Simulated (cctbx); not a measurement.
**A crystallographic session in cctbx: Yb3Ho**

Library: cctbx 2025.11. The data are simulated by the first script.

## 1. Simulate the data

run.py:

```python
from cctbx import adptbx, crystal, miller, sgtbx, xray
from cctbx.array_family import flex
from iotbx.shelx import hklf
from scitbx import matrix
import scitbx.random

cs = crystal.symmetry(unit_cell=(5.16, 5.16, 5.16, 90, 90, 90), space_group_symbol='Hall: -P 4 2 3')  # Pm-3m
atoms = [  # label, site, U (iso, or U11 U22 U33 U12 U13 U23 in A^2), occupancy
    ("Yb1", (0.5, 0, 0.5), 0.0202, 1),
    ("Ho1", (0, 0, 0), 0.0182, 1),
]
xs = xray.structure(crystal_symmetry=cs)
for label, site, u, occ in atoms:
    u = adptbx.u_cif_as_u_star(cs.unit_cell(), u) if isinstance(u, tuple) else u
    xs.add_scatterer(xray.scatterer(label, site=site, u=u, occupancy=occ))
xs.set_inelastic_form_factors(0.71073, "sasaki")
xs.show_summary()
p1 = xs.expand_to_p1()
ms = miller.build_set(p1, anomalous_flag=True, d_min=0.8)
flex.set_random_seed(175458)
scitbx.random.set_random_seed(175458)
ms = ms.select(flex.random_double(ms.size()) < 0.95)
i = ms.structure_factors_from_scatterers(p1, algorithm="direct").f_calc().as_intensity_array().data()
i = i * 70000 / flex.max(i)
sig = flex.sqrt(i + flex.pow2(0.02 * i) + 15 ** 2)
noise = scitbx.random.variate(scitbx.random.normal_distribution())(i.size())
data = ms.array(data=i + sig * noise, sigmas=sig).set_observation_type_xray_intensity()
with open("data.hkl", "w") as f:
    data.export_as_shelx_hklf(f)
print("reflections written:", data.size(), " <I/sigma> = %.1f" % flex.mean(data.data() / data.sigmas()))
for h, a, b in list(data.sort("data"))[:12]:
    print("%4d%4d%4d %9.1f %7.1f" % (h + (a, b)))
```

```console
$ python run.py
```

```text
Number of scatterers: 2
At special positions: 2
Unit cell: (5.16, 5.16, 5.16, 90, 90, 90)
Space group: P m -3 m (No. 221)
reflections written: 1080  <I/sigma> = 11.6
   1   1   1   71819.0  1424.9
  -1   1   1   71748.9  1424.9
   1  -1  -1   71075.2  1424.9
  -1   1  -1   70187.0  1424.9
  -1  -1   1   70120.1  1424.9
  -1  -1  -1   69955.5  1424.9
   1   1  -1   69167.5  1424.9
   0  -2   0   66464.0  1307.5
   1  -1   1   66351.9  1424.9
   0   0   2   65733.3  1307.5
  -2   0   0   64515.9  1307.5
   0   0  -2   64506.7  1307.5
```

Run time: 0.26 s on 1 thread of Arm Neoverse V2, with other jobs on the host, peak memory 0.07 GiB.

## 2. Symmetry

run.py:

```python
from cctbx import crystal, sgtbx, statistics
from cctbx.array_family import flex
from iotbx.shelx import hklf

p1 = crystal.symmetry(unit_cell=(5.16, 5.16, 5.16, 90, 90, 90), space_group_symbol="P 1")
raw = hklf.reader(file_name="data.hkl").as_miller_arrays(crystal_symmetry=p1, anomalous=True)[0]
print(raw.size(), "reflections to d = %.3f A" % raw.d_min())
isig = raw.data() / raw.sigmas()
print("centring   violations  <I/sigma> of those")
best = "P"
for c in "ABCIRF":
    a = raw.customized_copy(space_group_info=sgtbx.space_group_info("Hall: %s 1" % c)).sys_absent_flags().data()
    m = flex.mean(isig.select(a))
    print("%5s %10d of %5d %8.1f" % (c, (isig.select(a) > 4).count(True), a.count(True), m))
    if (isig.select(a) > 4).count(True) < 0.01 * a.count(True):
        best = c
raw = raw.select(~raw.customized_copy(space_group_info=sgtbx.space_group_info("Hall: %s 1" % best)).sys_absent_flags().data())
isig = raw.data() / raw.sigmas()
rows = []
for s in sgtbx.space_group_symbol_iterator():
    g = sgtbx.space_group(s)
    if g.conventional_centring_type_symbol() != best or not g.is_compatible_unit_cell(p1.unit_cell(), 1e-3, 0.02):
        continue
    rows.append((s, g))
print("Laue class    unique    Rint  (classes that these axes allow; Friedel mates merged)")
rint = {}
for s, g in rows:
    laue = g.build_derived_patterson_group()
    key = laue.type().hall_symbol()
    if key not in rint:
        m = raw.customized_copy(space_group_info=laue.info(), anomalous_flag=False).merge_equivalents()
        rint[key] = m.r_int()
        print("%-14s %6d %7.3f" % (laue.type().lookup_symbol(), m.array().size(), m.r_int()))
floor = min(rint.values())
good = [(s, g) for s, g in rows if rint[g.build_derived_patterson_group().type().hall_symbol()] < 2 * floor + 0.03]
top = max(g.build_derived_patterson_group().order_z() for s, g in good)
print("space group    extra absences  I>4sigma  <I/sigma>")
for s, g in good:
    laue = g.build_derived_patterson_group()
    if laue.order_z() != top:
        continue
    a = raw.customized_copy(space_group_info=g.info()).sys_absent_flags().data()
    a &= ~raw.customized_copy(space_group_info=laue.info()).sys_absent_flags().data()
    bad = (isig.select(a) > 4).count(True)
    if bad <= 0.03 * a.count(True):
        print("%-16s %8d %10d %9s  %s" % (s.universal_hermann_mauguin(), a.count(True), bad, "%.1f" % flex.mean(isig.select(a)) if a.count(True) else "-", "centric" if g.is_centric() else "acentric"))
laue = max(good, key=lambda t: t[1].build_derived_patterson_group().order_z())[1].build_derived_patterson_group()
f = raw.customized_copy(space_group_info=laue.info(), anomalous_flag=False).merge_equivalents().array().eliminate_sys_absent().f_sq_as_f()
f.set_observation_type_xray_amplitude()
bins = max(3, min(8, f.size() // 12))
f.setup_binner(n_bins=bins)
w = statistics.wilson_plot(f, {e: n / laue.order_z() for e, n in {'Yb': 3.0, 'Ho': 1.0}.items()}, e_statistics=True)
print("Wilson B = %.2f A^2   <|E^2-1|> = %.3f (0.968 centric, 0.736 acentric)   E^2>4: %.1f %%" % (w.wilson_b, w.mean_e_sq_minus_1, w.percent_e_sq_gt_2))
print("shell (A)         n   <I/sigma>")
m = raw.customized_copy(space_group_info=laue.info(), anomalous_flag=False).merge_equivalents().array().eliminate_sys_absent()
for b in m.setup_binner(n_bins=bins).range_used():
    sel = m.binner().selection(b)
    print("%5.2f - %4.2f %6d %8.1f" % (min(m.binner().bin_d_range(b)[0] if m.binner().bin_d_range(b)[0] > 0 else 99, 99), m.binner().bin_d_range(b)[1], sel.count(True), flex.mean((m.data() / m.sigmas()).select(sel))))
```

```console
$ python run.py
```

```text
1080 reflections to d = 0.806 A
centring   violations  <I/sigma> of those
    A          0 of   540      0.2
    B          0 of   538      0.2
    C          0 of   546      0.2
    I        130 of   557     11.0
    R        175 of   707     11.6
    F          0 of   812      0.2
Laue class    unique    Rint  (classes that these axes allow; Friedel mates merged)
F m m m            51   0.015
F m -3             19   0.016
F m -3 m           16   0.016
space group    extra absences  I>4sigma  <I/sigma>
F 4 3 2                 0          0         -  acentric
F -4 3 m                0          0         -  acentric
F m -3 m                0          0         -  centric
Wilson B = 1.76 A^2   <|E^2-1|> = 0.645 (0.968 centric, 0.736 acentric)   E^2>4: 0.0 %
shell (A)         n   <I/sigma>
 2.98 - 1.16      7    154.7
 1.16 - 0.93      4    190.0
 0.93 - 0.82      5    176.9
```

Time: 0.31 s.

## 3. Charge flipping

run.py:

```python
import itertools
from cctbx import crystal, maptbx
from cctbx.array_family import flex
from iotbx.shelx import hklf
from smtbx.ab_initio import charge_flipping as cf

cs = crystal.symmetry(unit_cell=(5.16, 5.16, 5.16, 90, 90, 90), space_group_symbol='Hall: -P 4 2 3')  # Pm-3m
raw = hklf.reader(file_name="data.hkl").as_miller_arrays(crystal_symmetry=cs, anomalous=True)[0]
merged = raw.eliminate_sys_absent().merge_equivalents()
fo2 = merged.array().set_observation_type_xray_intensity()
f = fo2.average_bijvoet_mates().f_sq_as_f().resolution_filter(d_min=0.8)
p1 = f.expand_to_p1()
work = p1
flex.set_random_seed(92161)
it = cf.weak_reflection_improved_iterator(delta=None, weak_reflection_fraction=0.2)
it.start(work, phases=flex.random_double(p1.size()) * 6.2832, f_000=0)
it.delta = 0.9 * it.rho_map.sigma()
print("cycle      R  skewness")
for n, st in enumerate(itertools.islice(it, 150)):
    if n % 12 == 0:
        print("%5d %6.3f %8.2f" % (n, st.r1_factor(), st.rho_map.skewness()))
rho = p1.phase_transfer(it.f_calc).fft_map().apply_volume_scaling()
polish = cf.low_density_elimination_iterator(constant_rho_c=rho.sigma())
polish.start(f_obs=p1, phases=it.f_calc, f_000=0)
for _ in range(8):
    next(polish)
print("origin shift          correlation  skewness")
maps = []
for fc, shift, cc in itertools.islice(cf.f_calc_symmetrisations(f, polish.f_calc, 0), 4):
    m = f.phase_transfer(fc).fft_map(symmetry_flags=maptbx.use_space_group_symmetry, resolution_factor=0.25).apply_sigma_scaling()
    maps.append((m.skewness(), cc, m))
    print("%6.3f %6.3f %6.3f %10.3f %9.2f" % (tuple(shift) + (cc, m.skewness())))
skew, cc, m = max((t for t in maps if t[1] > maps[0][1] - 0.04), key=lambda t: t[0])
print("taken: symmetry correlation %.3f, skewness %.2f" % (cc, skew))
peaks = m.peak_search(parameters=maptbx.peak_search_parameters(min_distance_sym_equiv=0.9, max_clusters=7)).all()
sps = cs.special_position_settings(min_distance_sym_equiv=0.5)
print("peak      x       y       z  mult  height/sigma")
for k, (x, h) in enumerate(zip(peaks.sites(), peaks.heights())):
    ss = sps.site_symmetry(x)
    print("Q%-3d %7.4f %7.4f %7.4f %4d %8.1f" % ((k + 1,) + tuple(t % 1 for t in ss.exact_site()) + (ss.multiplicity(), h)))
```

```console
$ python run.py
```

```text
cycle      R  skewness
    0  0.736     0.42
   12  0.574     2.02
   24  0.337     6.21
   36  0.348     6.06
   48  0.348     5.91
   60  0.343     5.90
   72  0.350     5.86
   84  0.333     5.80
   96  0.363     5.87
  108  0.339     5.83
  120  0.327     5.78
  132  0.348     5.84
  144  0.345     5.84
origin shift          correlation  skewness
 0.107  0.243  0.261      0.899      0.68
 0.404  0.695  0.195      0.917      0.87
 0.404  0.195  0.195      0.917      0.87
 0.108  0.454  0.291      0.902     -0.03
taken: symmetry correlation 0.917, skewness 0.87
peak      x       y       z  mult  height/sigma
Q1    0.5000  0.5000  0.5000    1      4.5
Q2    0.0000  0.0000  0.5000    3      4.5
Q3    0.3259  0.3259  0.3259    8      2.4
Q4    0.1726  0.1726  0.3230   24      2.4
Q5    0.0000  0.2490  0.2490   12      1.9
Q6    0.2704  0.2704  0.5000   12      1.9
Q7    0.1494  0.3501  0.3501   24      1.3
```

Time: 1.7 s.

## 4. Charge flipping

run.py, as its changes from the last script of this kind:

```diff
@@ -13,2 +13,3 @@
-work = p1
-flex.set_random_seed(92161)
+p1.setup_binner_counting_sorted(reflections_per_bin=max(40, p1.size() // 12))
+work = p1.array(data=p1.data() / p1.amplitude_quasi_normalisations().data())
+flex.set_random_seed(92162)
@@ -19,2 +20,2 @@
-for n, st in enumerate(itertools.islice(it, 150)):
-    if n % 12 == 0:
+for n, st in enumerate(itertools.islice(it, 300)):
+    if n % 25 == 0:
```

```console
$ python run.py
```

```text
cycle      R  skewness
    0  0.745     0.51
   25  0.657     1.87
   50  0.639     1.95
   75  0.647     3.73
  100  0.330     5.94
  125  0.343     5.97
  150  0.338     5.98
  175  0.347     6.00
  200  0.357     5.96
  225  0.347     6.02
  250  0.349     5.99
  275  0.350     5.95
origin shift          correlation  skewness
 0.208  0.580  0.400      0.923      8.69
 0.208  0.080  0.900      0.923      8.69
 0.208  0.080  0.400      0.923      8.69
 0.095  0.350  0.355      0.878     -0.11
taken: symmetry correlation 0.923, skewness 8.69
peak      x       y       z  mult  height/sigma
Q1    0.5000  0.5000  0.5000    1     16.0
Q2    0.0000  0.0000  0.5000    3     15.7
Q3    0.0000  0.0000  0.2697    6      0.5
Q4    0.1229  0.1229  0.3584   24      0.4
Q5    0.0000  0.2334  0.5000   12      0.4
Q6    0.3704  0.3704  0.3704    8      0.4
Q7    0.2664  0.5000  0.5000    6      0.4
```

Time: 1.7 s.

## 5. Refinement (model from the peaks)

run.py:

```python
import math
from cctbx import adptbx, crystal, maptbx, sgtbx, xray
from cctbx.array_family import flex
from cctbx.xray import observations
from iotbx.shelx import hklf
from scitbx.lstbx import normal_eqns_solving
from smtbx import absolute_structure, utils
from smtbx.refinement import constraints, least_squares

cs = crystal.symmetry(unit_cell=(5.16, 5.16, 5.16, 90, 90, 90), space_group_symbol='Hall: -P 4 2 3')  # Pm-3m
atoms = [  # label, site, U (iso, or U11 U22 U33 U12 U13 U23 in A^2), occupancy
    ("Ho1", (0.5, 0.5, 0.5), 0.0200, 1),
    ("Yb1", (0, 0, 0.5), 0.0200, 1),
]
xs = xray.structure(crystal_symmetry=cs)
for label, site, u, occ in atoms:
    u = adptbx.u_cif_as_u_star(cs.unit_cell(), u) if isinstance(u, tuple) else u
    xs.add_scatterer(xray.scatterer(label, site=site, u=u, occupancy=occ))
xs.set_inelastic_form_factors(0.71073, "sasaki")
raw = hklf.reader(file_name="data.hkl").as_miller_arrays(crystal_symmetry=cs, anomalous=True)[0]
merged = raw.eliminate_sys_absent().merge_equivalents()
fo2 = merged.array().set_observation_type_xray_intensity()
print("Rint %.3f, %d unique reflections to %.2f A" % (merged.r_int(), fo2.size(), fo2.d_min()))
for sc in xs.scatterers():
    sc.flags.set_grad_site(True)
    sc.flags.set_grad_u_aniso(sc.flags.use_u_aniso())
    sc.flags.set_grad_u_iso(sc.flags.use_u_iso())
obs = fo2.as_xray_observations()
extra = {}
rep = constraints.reparametrisation(xs, [], utils.connectivity_table(xs), **extra)
ls = least_squares.crystallographic_ls(obs, rep, weighting_scheme=least_squares.mainstream_shelx_weighting(a=0, b=0))
print("cycle     R1     wR2    GooF  max shift (A)")
for cycle in range(6):
    ls.build_up()
    r1, wr2, goof = ls.r1_factor(cutoff_factor=2)[0], ls.wR2(), ls.goof()
    old = xs.sites_cart()
    normal_eqns_solving.levenberg_marquardt_iterations(ls, n_max_iterations=3, tau=0.0001, step_threshold=1e-7)
    big = flex.max((xs.sites_cart() - old).norms())
    print("%4d %7.4f %7.4f %7.3f %9.5f" % (cycle + 1, r1, wr2, goof, big))
    ls.build_up(objective_only=True)
    if abs(ls.wR2() - wr2) < 5e-5 and big < 5e-4:
        break
ls.build_up()
print("final R1 %.4f wR2 %.4f GooF %.3f  parameters %d  data/parameter %.1f" % (ls.r1_factor(cutoff_factor=2)[0], ls.wR2(), ls.goof(), ls.n_parameters, fo2.size() / ls.n_parameters))
cov = ls.covariance_matrix_and_annotations()
su = dict(zip(cov.annotations, (math.sqrt(max(v, 0)) for v in cov.matrix.matrix_packed_u_diagonal())))
a2 = cs.unit_cell().reciprocal_parameters()[0] ** -2
print("atom        x        y        z      Ueq    occ   su(xyz)  su(Uiso or U11)")
for sc in xs.scatterers():
    s = max(su.get(sc.label + k, 0) for k in (".x", ".y", ".z"))
    npd = "" if sc.is_positive_definite_u(cs.unit_cell()) else "  NPD"
    print("%-5s %8.5f %8.5f %8.5f %8.4f %6.3f %8.5f %7.4f%s" % ((sc.label,) + sc.site + (sc.u_iso_or_equiv(cs.unit_cell()), sc.occupancy, s, su.get(sc.label + ".uiso", su.get(sc.label + ".u11", 0) * a2), npd)))
fo = fo2.f_sq_as_f()
fc = fo.structure_factors_from_scatterers(xs, algorithm="direct").f_calc()
diff = fo.f_obs_minus_f_calc(1 / math.sqrt(ls.scale_factor()), fc).average_bijvoet_mates()
m = diff.fft_map(symmetry_flags=maptbx.use_space_group_symmetry, resolution_factor=0.25).apply_volume_scaling()
print("difference map: max %.2f min %.2f rms %.2f" % (m.statistics().max(), m.statistics().min(), m.statistics().sigma()))
peaks = m.peak_search(parameters=maptbx.peak_search_parameters(min_distance_sym_equiv=0.6, max_clusters=5)).all()
near = xs.closest_distances(peaks.sites(), distance_cutoff=4)
sps = cs.special_position_settings(min_distance_sym_equiv=0.5)
for k, (x, h) in enumerate(zip(peaks.sites(), peaks.heights())):
    ss = sps.site_symmetry(x)
    print("Q%-3d %7.4f %7.4f %7.4f %4d %7.2f  %.2f A from %s" % ((k + 1,) + tuple(t % 1 for t in ss.exact_site()) + (ss.multiplicity(), h, near.smallest_distances[k], xs.scatterers()[near.i_seqs[k]].label)))
```

```console
$ python run.py
```

```text
Rint 0.017, 48 unique reflections to 0.81 A
cycle     R1     wR2    GooF  max shift (A)
   1  0.0037  0.0109   1.150   0.00000
   2  0.0033  0.0076   0.798   0.00000
final R1 0.0033 wR2 0.0076 GooF 0.798  parameters 2  data/parameter 24.0
atom        x        y        z      Ueq    occ   su(xyz)  su(Uiso or U11)
Ho1    0.50000  0.50000  0.50000   0.0186  1.000  0.00000  0.0003
Yb1    0.00000  0.00000  0.50000   0.0202  1.000  0.00000  0.0001
difference map: max 0.82 min -0.69 rms 0.14
Q1    0.5000  0.5000  0.5000    1    1.03  0.00 A from Ho1
Q2    0.0000  0.1438  0.4102   24    0.36  0.87 A from Yb1
Q3    0.1310  0.1310  0.1310    8    0.35  2.13 A from Yb1
Q4    0.2927  0.5000  0.5000    6    0.33  1.07 A from Ho1
Q5    0.3189  0.3189  0.5000   12    0.31  1.32 A from Ho1
```

Time: 0.5 s.

## 6. Refinement (anisotropic displacement)

run.py, as its changes from the last script of this kind:

```diff
@@ -12,2 +12,2 @@
-    ("Ho1", (0.5, 0.5, 0.5), 0.0200, 1),
-    ("Yb1", (0, 0, 0.5), 0.0200, 1),
+    ("Ho1", (0.5, 0.5, 0.5), 0.0186, 1),
+    ("Yb1", (0, 0, 0.5), 0.0202, 1),
@@ -19,0 +20 @@
+xs.convert_to_anisotropic()
@@ -33 +34 @@
-for cycle in range(6):
+for cycle in range(8):
@@ -37 +38 @@
-    normal_eqns_solving.levenberg_marquardt_iterations(ls, n_max_iterations=3, tau=0.0001, step_threshold=1e-7)
+    normal_eqns_solving.levenberg_marquardt_iterations(ls, n_max_iterations=3, tau=1e-06, step_threshold=1e-7)
@@ -58 +59 @@
-peaks = m.peak_search(parameters=maptbx.peak_search_parameters(min_distance_sym_equiv=0.6, max_clusters=5)).all()
+peaks = m.peak_search(parameters=maptbx.peak_search_parameters(min_distance_sym_equiv=0.6, max_clusters=6)).all()
```

```console
$ python run.py
```

```text
Rint 0.017, 48 unique reflections to 0.81 A
cycle     R1     wR2    GooF  max shift (A)
   1  0.0033  0.0076   0.808   0.00000
final R1 0.0032 wR2 0.0075 GooF 0.803  parameters 3  data/parameter 16.0
atom        x        y        z      Ueq    occ   su(xyz)  su(Uiso or U11)
Ho1    0.50000  0.50000  0.50000   0.0186  1.000  0.00000  0.0003
Yb1    0.00000  0.00000  0.50000   0.0202  1.000  0.00000  0.0002
difference map: max 0.79 min -0.70 rms 0.14
Q1    0.5000  0.5000  0.5000    1    1.01  0.00 A from Ho1
Q2    0.0000  0.1432  0.4075   24    0.36  0.88 A from Yb1
Q3    0.1301  0.1301  0.1301    8    0.35  2.13 A from Yb1
Q4    0.2967  0.5000  0.5000    6    0.33  1.05 A from Ho1
Q5    0.3192  0.3192  0.5000   12    0.30  1.32 A from Ho1
Q6    0.0000  0.0000  0.0000    1    0.24  2.58 A from Yb1
```

It took 0.41 s on 1 thread of Arm Neoverse V2, on a shared host, peak memory 0.09 GiB.

[Logs are printed without paths, hosts, clocks, repeated set-up lines and the standing remarks that a program may print on its own settings, such as how far it seeks lower states.]
